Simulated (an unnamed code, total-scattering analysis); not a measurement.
# Worked example: from partials to totals in TiO2

A simulated model of TiO2 at 2300 K, fixed volume (mean pressure -1.8 GPa), from ab initio molecular dynamics with the unnamed code (LDA, plane waves, PAW default files, Langevin thermostat, no spin, fixed volume), at a lowered cutoff of 330 eV. The average runs over 0.75 ps of 72 atoms, so shells between rare elements are rough. Mean temperature 2373 K, largest m.s.d. 0.86 Å², energy drift -15 meV an atom (last third less first), Langevin friction 10 ps⁻¹; the first quarter of the run is discarded. Start: last frame of a classical run of this cell at the same density and temperature. So short a stretch relaxes bonds and nearest shells but still remembers its start. It is a melt by its history, in a run too short to show flow. The potential energy falls by 15 meV an atom from the first to the last third of the average, so the sample is relaxing or ordering and this is no equilibrium average. Atom fractions Ti 0.3333, O 0.6667; masses Ti 47.867, O 15.999 u; density 3.2000 g/cm³; coherent lengths Ti -3.37, O 5.8037 fm. Faber–Ziman partials at a few Q:

| Q (Å⁻¹) | S Ti–O | S O–O | S Ti–Ti |
| --- | --- | --- | --- |
| 2.60 | -0.853 | 2.486 | 1.519 |
| 4.80 | 1.257 | 1.138 | 0.816 |
| 5.30 | 0.749 | 1.158 | 0.808 |

The pair function g(TiO), r in Å, every 0.06 Å up to its first minimum: 1.47 0.01, 1.53 0.10, 1.59 0.59, 1.65 2.01, 1.71 3.91, 1.77 5.35, 1.83 5.48, 1.89 4.85, 1.95 3.36, 2.01 2.70, 2.07 1.83, 2.13 1.36, 2.19 1.04, 2.25 0.76, 2.31 0.63, 2.37 0.45, 2.43 0.37, 2.49 0.30, 2.55 0.29, 2.61 0.25.

**Tasks.** (a) The number density. (b) The neutron weights. (c) The neutron S(Q) at the listed Q. (d) The Bhatia–Thornton terms S_NN and S_CC there. (e) The number of O around Ti.

(a) The mean mass is 0.3333×47.867 + 0.6667×15.999 = 26.621 u, so ρ₀ = 3.2000/(26.621 × 1.66054) = 0.07239 Å⁻³.

(b) ⟨b⟩ = 0.3333×(-3.37) + 0.6667×5.8037 = 2.746 fm. The weight of a pair is ci cj bi bj (2 − δij)/⟨b⟩²: Ti–O -1.153, O–O 1.985, Ti–Ti 0.167; they sum to 1.000.

(c) S = 1 + Σ w (Sij − 1). At 2.60 Å⁻¹: 1 + 2.136 + 2.950 + 0.087 = 6.173; O–O pushes up most. At 4.80 Å⁻¹: 1 − 0.296 + 0.274 − 0.031 = 0.947; O–O pushes up most; Ti–O pulls down most. At 5.30 Å⁻¹: 1 + 0.289 + 0.314 − 0.032 = 1.571; O–O pushes up most; Ti–Ti pulls down most.

(d) S_NN = c₁²S₁₁ + c₂²S₂₂ + 2c₁c₂S₁₂ and S_CC = c₁c₂[1 + c₁c₂(S₁₁ + S₂₂ − 2S₁₂)], with 1 = Ti: 2.60 Å⁻¹: S_NN = 0.89, S_CC/(c₁c₂) = 2.27; 4.80 Å⁻¹: S_NN = 1.16, S_CC/(c₁c₂) = 0.88; 5.30 Å⁻¹: S_NN = 0.94, S_CC/(c₁c₂) = 1.10. A random mixture has S_CC/(c₁c₂) = 1; a value well above it means concentration waves of period 2π/Q: alternation near the main peak or below it, clustering toward Q = 0.

(e) n = 4πρ₀ c(O) Σ r² g Δr. The sum Σ r² g over the listed points is 131.1 Å², so n = 4π × 0.07239 × 0.6667 × 131.1 × 0.06 = 4.77; counting pairs in the frames up to 2.62 Å gives 4.75; the coarse grid accounts for the difference. By balance, each O has n c(Ti)/c(O) = 2.39 Ti.

Measured cost: 2.6 h on 4 threads of Arm Neoverse N1, shared host (unnamed code, dynamics stopped short of 692 steps, LDA, TiO2, 72 atoms, k-mesh 1×1×1, cutoff 330 eV).
